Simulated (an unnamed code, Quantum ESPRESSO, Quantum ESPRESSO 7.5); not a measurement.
# Gate doping of Mo2COS MXene, 1 layer

How rigid are the bands of Mo2COS MXene, 1 layer under field-effect doping?

Main program and level: Quantum ESPRESSO 7.5; plane-wave DFT, PBEsol, GBRV ultrasoft pseudopotentials (geometry by the unnamed code with PAW datasets; geometry under PBE).

## 1. The structure

The cell holds 5 atoms: 1 S, 2 Mo, 1 C and 1 O. Its edges and angles: a = 3.025 Å, b = 3.025 Å, c = 27.151 Å, α = 90.0°, β = 90.0°, γ = 120.0°. It derives from Mo2COS. Vacuum lies along c.

This run has no spin polarisation, although Mo can carry a moment. A spin-polarised state was not tried and may lie lower.

## 2. Geometry from the unnamed code

The geometry comes first, from a plane-wave PAW code, so that the later runs on this slab share one structure.

File input.yaml:

```yaml
crystal:
  lattice:
    - [3.024736, 0.0, 0.0]
    - [-1.512368, 2.6194982157, 0.0]
    - [0.0, 0.0, 27.1513579428]
  atoms:
    - { symbol: S, position: [0.3333333333, 0.6666666667, 0.4051362743] }
    - { symbol: Mo, position: [0.6666666667, 0.3333333333, 0.4676877698] }
    - { symbol: C, position: [0.0, 0.0, 0.5116443278] }
    - { symbol: Mo, position: [0.3333333333, 0.6666666667, 0.5556008858] }
    - { symbol: O, position: [0.6666666667, 0.3333333333, 0.5948637257] }
kpoints:
  mp_grid: { grid: [12, 12, 1] }
hamiltonian:
  xc: pbe
scf:
  occupations: { method: fermi_dirac, width: 0.05 }
  convergence: { dr2_threshold: 1.0e-08 }
efield:
  axis: 3
  dipole_correction: true
  ramp_position: 0.97
  ramp_width: 0.04
relax:
  f_tol: 0.01
  cell: { fix: [c, alpha, beta] }
output:
  write_potential: true
  write_density: true
  volumetric_format: npy
```

Launch:

```
dft run input.yaml --threads 4 --pin off --max-ram 8192MiB --backend cpu --events-out ev --progress --plain --runs-dir out
```

Numbers of over 12 decimals in the logs are rounded to 6 here.

What it wrote:

```text
Warning: relax.cell: scf.convergence.dr2_threshold = 1e-8 eV is looser than the 5e-10 eV advised for a relaxation that steers and ends on the stress (1e-10 eV for each atom of the cell: 5). What an SCF threshold leaves in a stress goes as its square root, and in the free energy as the threshold itself, and one threshold admits the most on a small cell: [figures from the program's tests cut] Set scf.convergence.dr2_threshold to 5e-10 eV or tighter. The threshold is an SCF's pass mark: one that does not reach it within its budget of iterations ends unconverged, or closes short of it on a stop that the run arms, and scf.convergence.dr2_threshold's page says what that costs each kind of run
Engine: dft, aarch64-unknown-linux-gnu
Pseudopotentials: kind: paw
Pseudopotential: S, paw, valence charge 6, recommended cutoff 420 eV (normal), S.paw
Pseudopotential: Mo, paw, valence charge 14, recommended cutoff 420 eV (normal), Mo.paw
Pseudopotential: C, paw, valence charge 4, recommended cutoff 420 eV (normal), C.paw
Pseudopotential: O, paw, valence charge 6, recommended cutoff 420 eV (normal), O.paw
Functional definition: PBE
  parameter kappa = 0.804
  parameter beta = 0.066725
  exchange = pbe_x(kappa = kappa, mu = beta*pi^2/3)
  correlation = pbe_c(beta = beta)
Crystal: 5 atoms, lattice volume = 215.128 Å³
Basis set: ecut = 420 eV, 4159 PW (Γ), exchange–correlation on 48×48×384 points (8 copies of the dense FFT grid, shifted against one another)
Bands: 27, of which v1, the nominal top of the filled ones, is band 22 counted from 1 (21 counted from 0)
Symmetry: 6 space group operations
Space group: P3m1 (ITA 156), of the structure as read, at distance tolerance 6.0e-5 Å
k-points: 19 of 144 (time reversal used)
Non-local potential: S, projectors of the file, l = 0: 2, l = 1: 2, l = 2: 2
Non-local potential: Mo, projectors of the file, l = 0: 3, l = 1: 2, l = 2: 2, l = 3: 1
Non-local potential: C, projectors of the file, l = 0: 2, l = 1: 2, l = 2: 1
Non-local potential: O, projectors of the file, l = 0: 2, l = 1: 2, l = 2: 1
PAW form: soft (Blöchl's): semilocal exchange-correlation on the pseudo side does not see the compensation charge
PAW one-centre angular grid: S, 110 points (default); XC on 64 Gauss nodes
PAW one-centre angular grid: Mo, 590 points (default); XC on 64 Gauss nodes
PAW one-centre angular grid: C, 110 points (default); XC on 64 Gauss nodes
PAW one-centre angular grid: O, 110 points (default); XC on 64 Gauss nodes
Initial density: superposition of atomic densities (neutral atoms: chi_scale 0, normalization atom), corrected by the library's trained network
Initial wavefunctions: pseudopotential atomic-orbital guess
Functional: x = pbe(κ = 0.804, μ = 0.219515), c = pbe(β = 0.066725)
SCF iter   1: F=—  HF=-11632.790936 eV  |F-HF|=—  |Δ(HF+E_count)|=         —  Δρ=6.42e-3  dr2=7.25e-1  ethr=1.77e-3  p=-0.026 e·Å  D=-2.20e-2 V/Å  ΔV_dip=0.60 eV  dr2_dipole=1.39e-1  V_vac-E_F(+/−)=5.57/4.97 eV  ⟨swp⟩=10.2  Hψ=3206  notcnv=0
efield: sawtooth ramp at fractional position 0.9700 (set: `efield.ramp_position`, or a place that a band, a saddle search or an elastic batch's reference lends), width 0.0400; the density the first Hamiltonian is built on has a dipole p = -0.026 e·Å; the dipole correction subtracts the counter field D = -2.20e-2 V/Å, which shifts the + side's vacuum level by +0.60 eV against the − side's; the planar-averaged density in the ramp window peaks in size at 3.9e-6 e/Å³
preconditioner: auto → LDOS  [metal: Δε(μ)=0.018 eV  Ē_g=8.169 eV  σ=0.050 eV  W_gap=0.09  n_scr=18 (ndim 8)  ℏωp=13.4 eV  f_vac=0.696  D(μ)=3.88/eV (n_scr^D=14)  β→1.0]
SCF iter   2: F=—  HF=-11632.763263 eV  |F-HF|=—  |Δ(HF+E_count)|=   2.77e-2  Δρ=2.59e-3  dr2=2.20e-2  ethr=1.65e-3  p=-0.024 e·Å  D=-2.00e-2 V/Å  ΔV_dip=0.54 eV  dr2_dipole=3.05e-4  V_vac-E_F(+/−)=5.68/5.14 eV  ⟨swp⟩=1.8  Hψ=697  notcnv=0
SCF iter   3: F=—  HF=-11632.761790 eV  |F-HF|=—  |Δ(HF+E_count)|=   1.47e-3  Δρ=8.32e-4  dr2=8.48e-3  ethr=5.00e-5  p=-0.027 e·Å  D=-2.31e-2 V/Å  ΔV_dip=0.63 eV  dr2_dipole=1.54e-3  V_vac-E_F(+/−)=5.70/5.08 eV  ⟨swp⟩=2.6  Hψ=889  notcnv=0
SCF iter   4: F=—  HF=-11632.761699 eV  |F-HF|=—  |Δ(HF+E_count)|=   9.17e-5  Δρ=4.01e-4  dr2=1.66e-3  ethr=1.93e-5  p=-0.026 e·Å  D=-2.21e-2 V/Å  ΔV_dip=0.60 eV  dr2_dipole=1.90e-4  V_vac-E_F(+/−)=5.71/5.11 eV  ⟨swp⟩=1.9  Hψ=609  notcnv=0
SCF iter   5: F=—  HF=-11632.761615 eV  |F-HF|=—  |Δ(HF+E_count)|=   8.31e-5  Δρ=1.39e-4  dr2=2.32e-4  ethr=3.76e-6  p=-0.027 e·Å  D=-2.25e-2 V/Å  ΔV_dip=0.61 eV  dr2_dipole=3.26e-5  V_vac-E_F(+/−)=5.71/5.10 eV  ⟨swp⟩=1.6  Hψ=628  notcnv=0
SCF iter   6: F=—  HF=-11632.761628 eV  |F-HF|=—  |Δ(HF+E_count)|=   1.27e-5  Δρ=2.93e-5  dr2=5.93e-6  ethr=5.28e-7  p=-0.027 e·Å  D=-2.26e-2 V/Å  ΔV_dip=0.61 eV  dr2_dipole=6.29e-7  V_vac-E_F(+/−)=5.72/5.10 eV  ⟨swp⟩=2.1  Hψ=722  notcnv=0
SCF iter   7: F=—  HF=-11632.761804 eV  |F-HF|=—  |Δ(HF+E_count)|=   1.76e-4  Δρ=7.29e-6  dr2=1.40e-7  ethr=1.35e-8  p=-0.027 e·Å  D=-2.26e-2 V/Å  ΔV_dip=0.61 eV  dr2_dipole=1.83e-8  V_vac-E_F(+/−)=5.71/5.10 eV  ⟨swp⟩=2.7  Hψ=1011  notcnv=0
SCF iter   8: F=—  HF=-11632.761804 eV  |F-HF|=—  |Δ(HF+E_count)|=   1.68e-7  Δρ=2.19e-6  dr2=1.30e-8  ethr=3.17e-10  p=-0.027 e·Å  D=-2.26e-2 V/Å  ΔV_dip=0.61 eV  dr2_dipole=8.73e-10  V_vac-E_F(+/−)=5.71/5.10 eV  ⟨swp⟩=2.7  Hψ=1078  notcnv=0
SCF iter   9: F=-11632.761805 eV  HF=-11632.761804 eV  |F-HF|=5.65e-8  |Δ(HF+E_count)|=   1.47e-7  Δρ=7.61e-7  dr2=3.87e-9  ethr=2.27e-11  p=-0.027 e·Å  D=-2.26e-2 V/Å  ΔV_dip=0.61 eV  dr2_dipole=7.44e-10  V_vac-E_F(+/−)=5.71/5.10 eV  ⟨swp⟩=10.7  Hψ=4024  notcnv=0
SCF 1 converged in 9 iterations: F = -11632.761805 eV  dr2 = 3.87e-9
  greatest PAW one-centre occupation: 0.998 electrons in one spin orbital (limit 2), on the Mo atom at site 1 (counted from 0), in its partial waves of l = 0
relax step   1: F+E_penalty+E_count = -11632.76180455 eV  Δ(F+E_penalty+E_count) = +0.000e0 eV  max|allowed force component| = 1.096e0 eV/Å  Δτ_max = 0.0000 Å  P = +3.606 GPa  Ω = 215.128 Å³  fix = [c, alpha, beta]  reactions: c +1.592 GPa  (9 SCF iters, accepted)
Crystal: 5 atoms, lattice volume = 231.923 Å³
Basis set: ecut = 420 eV, 4471 PW (Γ), exchange–correlation on 48×48×384 points (8 copies of the dense FFT grid, shifted against one another)
Initial density: handed on by an earlier stage of this run
Initial wavefunctions: those handed on with the density
iter 1 solved again at ethr=4.71e-4 eV; its pass at ethr=3.10e-3 eV (dr2=2.07e-1 eV) is discarded
[...]
relax step   6: F+E_penalty+E_count = -11633.06943069 eV  Δ(F+E_penalty+E_count) = -1.154e-4 eV  max|allowed force component| = 1.215e-2 eV/Å  Δτ_max = 0.0020 Å  P = -0.041 GPa  Ω = 234.976 Å³  energy of the carried Pulay correction = -1.017e-2 eV  fix = [c, alpha, beta]  reactions: c -0.061 GPa  (5 SCF iters, accepted)
relax step   7: F+E_penalty+E_count = -11633.06945855 eV  Δ(F+E_penalty+E_count) = -2.786e-5 eV  max|allowed force component| = 1.980e-2 eV/Å  Δτ_max = 0.0013 Å  P = -0.015 GPa  Ω = 234.915 Å³  energy of the carried Pulay correction = -1.014e-2 eV  fix = [c, alpha, beta]  (5 SCF iters, rejected (line search))
relax step   8: F+E_penalty+E_count = -11633.06948039 eV  Δ(F+E_penalty+E_count) = -4.970e-5 eV  max|allowed force component| = 2.662e-3 eV/Å  Δτ_max = 0.0005 Å  P = -0.024 GPa  Ω = 234.905 Å³  energy of the carried Pulay correction = -1.013e-2 eV  fix = [c, alpha, beta]  reactions: c -0.050 GPa  (4 SCF iters, accepted)
relax step   9: F+E_penalty+E_count = -11633.08653813 eV  Δ(F+E_penalty+E_count) = -1.706e-2 eV  max|allowed force component| = 2.186e-3 eV/Å  Δτ_max = 0.0000 Å  P = +0.078 GPa  Ω = 234.905 Å³  fix = [c, alpha, beta]  reactions: c +0.002 GPa  stress off target by 1.15e-1 GPa on what of the cell is left free  SCF on the basis re-selected at this cell (its energy is not comparable with the rows above)  (5 SCF iters)
relax step  10: F+E_penalty+E_count = -11633.08647999 eV  Δ(F+E_penalty+E_count) = +5.814e-5 eV  max|allowed force component| = 8.801e-4 eV/Å  Δτ_max = 0.0027 Å  P = +0.005 GPa  Ω = 235.393 Å³  energy of the carried Pulay correction = -2.430e-4 eV  fix = [c, alpha, beta]  reactions: c -0.001 GPa  (5 SCF iters, accepted)
iter 1 solved again at ethr=8.32e-7 eV; its pass at ethr=3.10e-3 eV (dr2=3.66e-4 eV) is discarded
SCF iter   1: F=—  HF=-11633.086640 eV  |F-HF|=—  |Δ(HF+E_count)|=         —  Δρ=1.15e-5  dr2=2.84e-8  ethr=8.32e-7  p=-0.043 e·Å  D=-3.34e-2 V/Å  ΔV_dip=0.91 eV  dr2_dipole=2.08e-9  V_vac-E_F(+/−)=6.19/5.28 eV  ⟨swp⟩=3.9  Hψ=4644  notcnv=0
efield: sawtooth ramp at fractional position 0.9700 (set: `efield.ramp_position`, or a place that a band, a saddle search or an elastic batch's reference lends), width 0.0400; the density the first Hamiltonian is built on has a dipole p = -0.043 e·Å; the dipole correction subtracts the counter field D = -3.34e-2 V/Å, which shifts the + side's vacuum level by +0.91 eV against the − side's; the planar-averaged density in the ramp window peaks in size at 2.1e-6 e/Å³
eigensolver tolerance schedule: the retry pair's looser diagonalisation over-reported the residual by 12880.29 of it (diagonalisation noise at an unbounded share of the residual, at the tolerance the schedule requests for it); recorded, not acted on — ethr = c·dr2/N_el stays at c = 1.0e-1
preconditioner: auto → LDOS  [metal: Δε(μ)=0.054 eV  Ē_g=7.723 eV  σ=0.050 eV  W_gap=0.26  n_scr=16 (ndim 8)  ℏωp=12.8 eV  f_vac=0.705  D(μ)=2.77/eV (n_scr^D=12)  β→1.0]
SCF iter   2: F=—  HF=-11633.086718 eV  |F-HF|=—  |Δ(HF+E_count)|=   7.89e-5  Δρ=3.31e-6  dr2=2.10e-8  ethr=6.46e-11  p=-0.043 e·Å  D=-3.34e-2 V/Å  ΔV_dip=0.91 eV  dr2_dipole=1.20e-9  V_vac-E_F(+/−)=6.19/5.28 eV  ⟨swp⟩=5.4  Hψ=1995  notcnv=0
SCF iter   3: F=-11633.086718 eV  HF=-11633.086717 eV  |F-HF|=1.34e-6  |Δ(HF+E_count)|=   1.33e-6  Δρ=9.80e-7  dr2=1.36e-9  ethr=2.27e-11  p=-0.043 e·Å  D=-3.34e-2 V/Å  ΔV_dip=0.91 eV  dr2_dipole=1.12e-10  V_vac-E_F(+/−)=6.19/5.28 eV  ⟨swp⟩=11.8  Hψ=4538  notcnv=0
SCF 11 converged in 3 iterations: F = -11633.086718 eV  dr2 = 1.36e-9
relax step  11: F+E_penalty+E_count = -11633.08671846 eV  Δ(F+E_penalty+E_count) = -2.385e-4 eV  max|allowed force component| = 8.584e-4 eV/Å  Δτ_max = 0.0000 Å  P = +0.005 GPa  Ω = 235.393 Å³  fix = [c, alpha, beta]  reactions: c -0.001 GPa  stress off target by 7.79e-3 GPa on what of the cell is left free  SCF on the basis re-selected at this cell (its energy is not comparable with the rows above)  (3 SCF iters)
basis re-selected at this cell: Δ(F+E_penalty+E_count) = -2.385e-4 eV, ΔP = +0.000 GPa vs the last step (what re-selecting the basis moved, of the pressure what is left beyond the Pulay correction that the steps carried, after the strain that the cell walked since its last selection, with what the two solves' SCF thresholds leave and, on support functions, any second-order correction that the steps lacked; it is no m [...]
WARN: The output density's exchange-correlation potential varies sharply where the density is thin. Do not read a vacuum level from v_tot or v_xc, or from such a field of the output density. On a cell that repeats whose density bears no net charge and no dipole along the vacuum's axis use v_es (v_loc + v_h of the components); under efield.dipole_correction with no amplitude use v_es + v_field, which holds any externa [...]
SCF converged after 3 iterations
Free energy (F): -11633.086718 eV
Harris-Foulkes:  -11633.086717 eV  (|F-HF|=1.34e-6)
Internal energy: -11633.065318 eV  (E = F + TS)
E sigma→0 (E₀):  -11633.076018 eV
Entropy (-TS):   -0.021401 eV (-4.280 meV/atom)
Fermi energy:    -0.217250 eV
Dipole field:    D = -0.033393 V/Å  (p = -0.043440 e·Å, saw-weighted, corrected)
Work function:   Φ+ = 6.1893 eV   Φ− = 5.2826 eV
Levels:          The Fermi level and band energies are counted from a zero that moves with the ramp; work functions are not
--- Per-component energies (eV) ---
  E_band       = -871.997930
  E_kinetic    = 1251.830946
  E_local      = -59708.667764  (includes V_loc(G=0)·N_el)
  E_nonlocal   = 386.439964
  E_hartree    = 29114.824184
  E_xc         = -586.250473
  E_vxc        = -699.640116  (∫ρ·V_xc dr)
  E_paw        = -7258.056992  (= ΣΔE_a)
  E_vpaw       = -332.341625  (= ΣTr[D̂ρ^β])
  E_aug_tail   = 0.002466  (compensation charges beyond the density's cutoff)
  E_efield     = 0.000725  (sawtooth field / dipole correction)
  E_vefield    = 0.731911  (∫n·V_field dr)
  E_ewald      = 25166.811627
  E_smearing   = -0.021401  (= −TS)
  E_closure    = 0.000000  (closes the sum)
  Σ components = -11633.086718   (vs F -11633.086718, Δ=0.00e0)
--- Forces (eV/Å), atoms counted from 1 ---
  atom   1  S      0.00000000    -0.00000000     0.00010748
  atom   2  Mo    -0.00000000     0.00000000    -0.00011832
  atom   3  C      0.00000000    -0.00000000    -0.00008893
  atom   4  Mo     0.00000000     0.00000000     0.00086080
  atom   5  O     -0.00000000     0.00000000    -0.00074911
  max |Σ_I F_I| component: 1.19e-5 eV/Å
--- Stress (GPa, compression-positive) ---
        0.007792       0.000000       0.000000
        0.000000       0.007792      -0.000000
        0.000000      -0.000000      -0.000810
  P = ⅓ Tr σ = 0.0049 GPa (0.049 kbar)
--- Band table (eV; the first three rows and the last of 19) ---
  k-point 0: bands = [... 18 lower, -2.5455, -2.5455, -1.0200, -1.0200, -1.0094, 0.1346, 0.1346, 1.3917, ... 1 higher]
  k-point 1: bands = [... 18 lower, -2.6792, -2.5355, -1.5879, -0.8972, -0.5625, 0.2319, 0.2620, 1.5668, ... 1 higher]
  k-point 2: bands = [... 18 lower, -2.7647, -2.4555, -2.1211, -0.8241, -0.2490, 0.3701, 0.7183, 1.3805, ... 1 higher]
  k-point 18: bands = [... 18 lower, -4.1854, -4.1544, -0.8957, -0.7840, -0.3601, 0.8525, 1.4003, 1.6688, ... 1 higher]
--- Relaxed structure (9 steps of the walk, 7 accepted, 2 SCFs on fresh bases) ---
  F+E_penalty+E_count = -11633.08671846 eV   max|allowed force component| = 8.584e-4 eV/Å   (the final SCF, on the basis selected at the relaxed cell)
  cell:  # Å, volume = 235.3935 Å³
    - [3.163998, 1.0307421973463032e-17, 0]
    - [-1.581999, 2.740102, 0]
    - [0, 0, 27.1513579428]
  atoms:
    - { symbol: S, position: [0.333333, 0.666667, 0.409597] }
    - { symbol: Mo, position: [0.666667, 0.333333, 0.470710] }
    - { symbol: C, position: [0, 0, 0.511392] }
    - { symbol: Mo, position: [0.333333, 0.666667, 0.551645] }
    - { symbol: O, position: [0.666667, 0.333333, 0.591589] }
```

The job ended after 26 s (4 threads of Arm Neoverse V2, shared host; peak memory 0.58 GiB; 97 s of CPU time).

Step by step:

| step | energy less that of the first step (eV) | largest force component (eV/Å) | pressure (GPa) | volume (Å³) |
| --- | --- | --- | --- | --- |
| 1 | 0.0000 | 1.0962 | 3.61 | 215.13 |
| 2 | -0.2668 | 1.1403 | -0.09 | 231.92 |
| 3 | -0.2405 | 0.6165 | -0.13 | 242.38 |
| 4 | -0.3069 | 0.0902 | -0.19 | 234.80 |
| 5 | -0.3075 | 0.0325 | -0.04 | 235.07 |
| 6 | -0.3076 | 0.0121 | -0.04 | 234.98 |
| 7 | -0.3077 | 0.0198 | -0.02 | 234.91 |
| 8 | -0.3077 | 0.0027 | -0.02 | 234.90 |
| 9* | -0.3247 | 0.0022 | 0.08 | 234.90 |
| 10 | -0.3247 | 0.0009 | 0.00 | 235.39 |
| 11* | -0.3249 | 0.0009 | 0.00 | 235.39 |

Relaxation steps marked * repeat the geometry before them on a plane-wave basis chosen anew for their cell, so energy and pressure can jump there. Relaxation steps 3, 7 were tried and not accepted.

Forces are held to the 6 operations that the run works with; a distortion that breaks them can't arise in this run.

| cell as run | before | after | change |
| --- | --- | --- | --- |
| a (Å) | 3.025 | 3.164 | +4.6 % |
| b (Å) | 3.025 | 3.164 | +4.6 % |

The atoms that moved most (Å, along periodic axes as changes of fractional coordinates times the final cell, across vacuum about the mean position):

| atom | dx | dy | dz | length |
| --- | --- | --- | --- | --- |
| S1 | 0.000 | 0.000 | 0.121 | 0.121 |
| Mo4 | 0.000 | 0.000 | -0.107 | 0.107 |
| O5 | 0.000 | 0.000 | -0.089 | 0.089 |
| Mo2 | 0.000 | 0.000 | 0.082 | 0.082 |
| C3 | 0.000 | 0.000 | -0.007 | 0.007 |

Final coordinates:

```xyz
5
Lattice="3.1640 0.0000 0.0000 -1.5820 2.7401 0.0000 0.0000 0.0000 27.1514" Properties=species:S:1:pos:R:3
S     0.0000    1.8267   11.1211
Mo    1.5820    0.9134   12.7804
C     0.0000    0.0000   13.8850
Mo    0.0000    1.8267   14.9779
O     1.5820    0.9134   16.0624
```

Read from the output:

* free energy: -11633.0867 eV
* energy at zero smearing: -11633.0760 eV
* smearing term TS: 0.02140 eV
* Fermi energy: -0.2173 eV
* symmetry operations: 6
* work function of the upper face: 6.189 eV
* work function of the lower face: 5.283 eV
* dipole along the normal: -0.04344 e·Å

[end of part 1 of 8]

[Logs are printed without paths, hosts, clocks, repeated set-up lines and the standing remarks that a program may print on its own settings, such as how far it seeks lower states.]

[Hosts, paths, dates, database ids (printed as entryN), source tags and the programs' standing remarks are cut or masked in the printed files.]

[Maps of the electrostatic potential energy from the unnamed code leave out the sawtooth potential of an applied field or a dipole correction, so their vacuum need not be flat; planar profiles and work functions include it.]
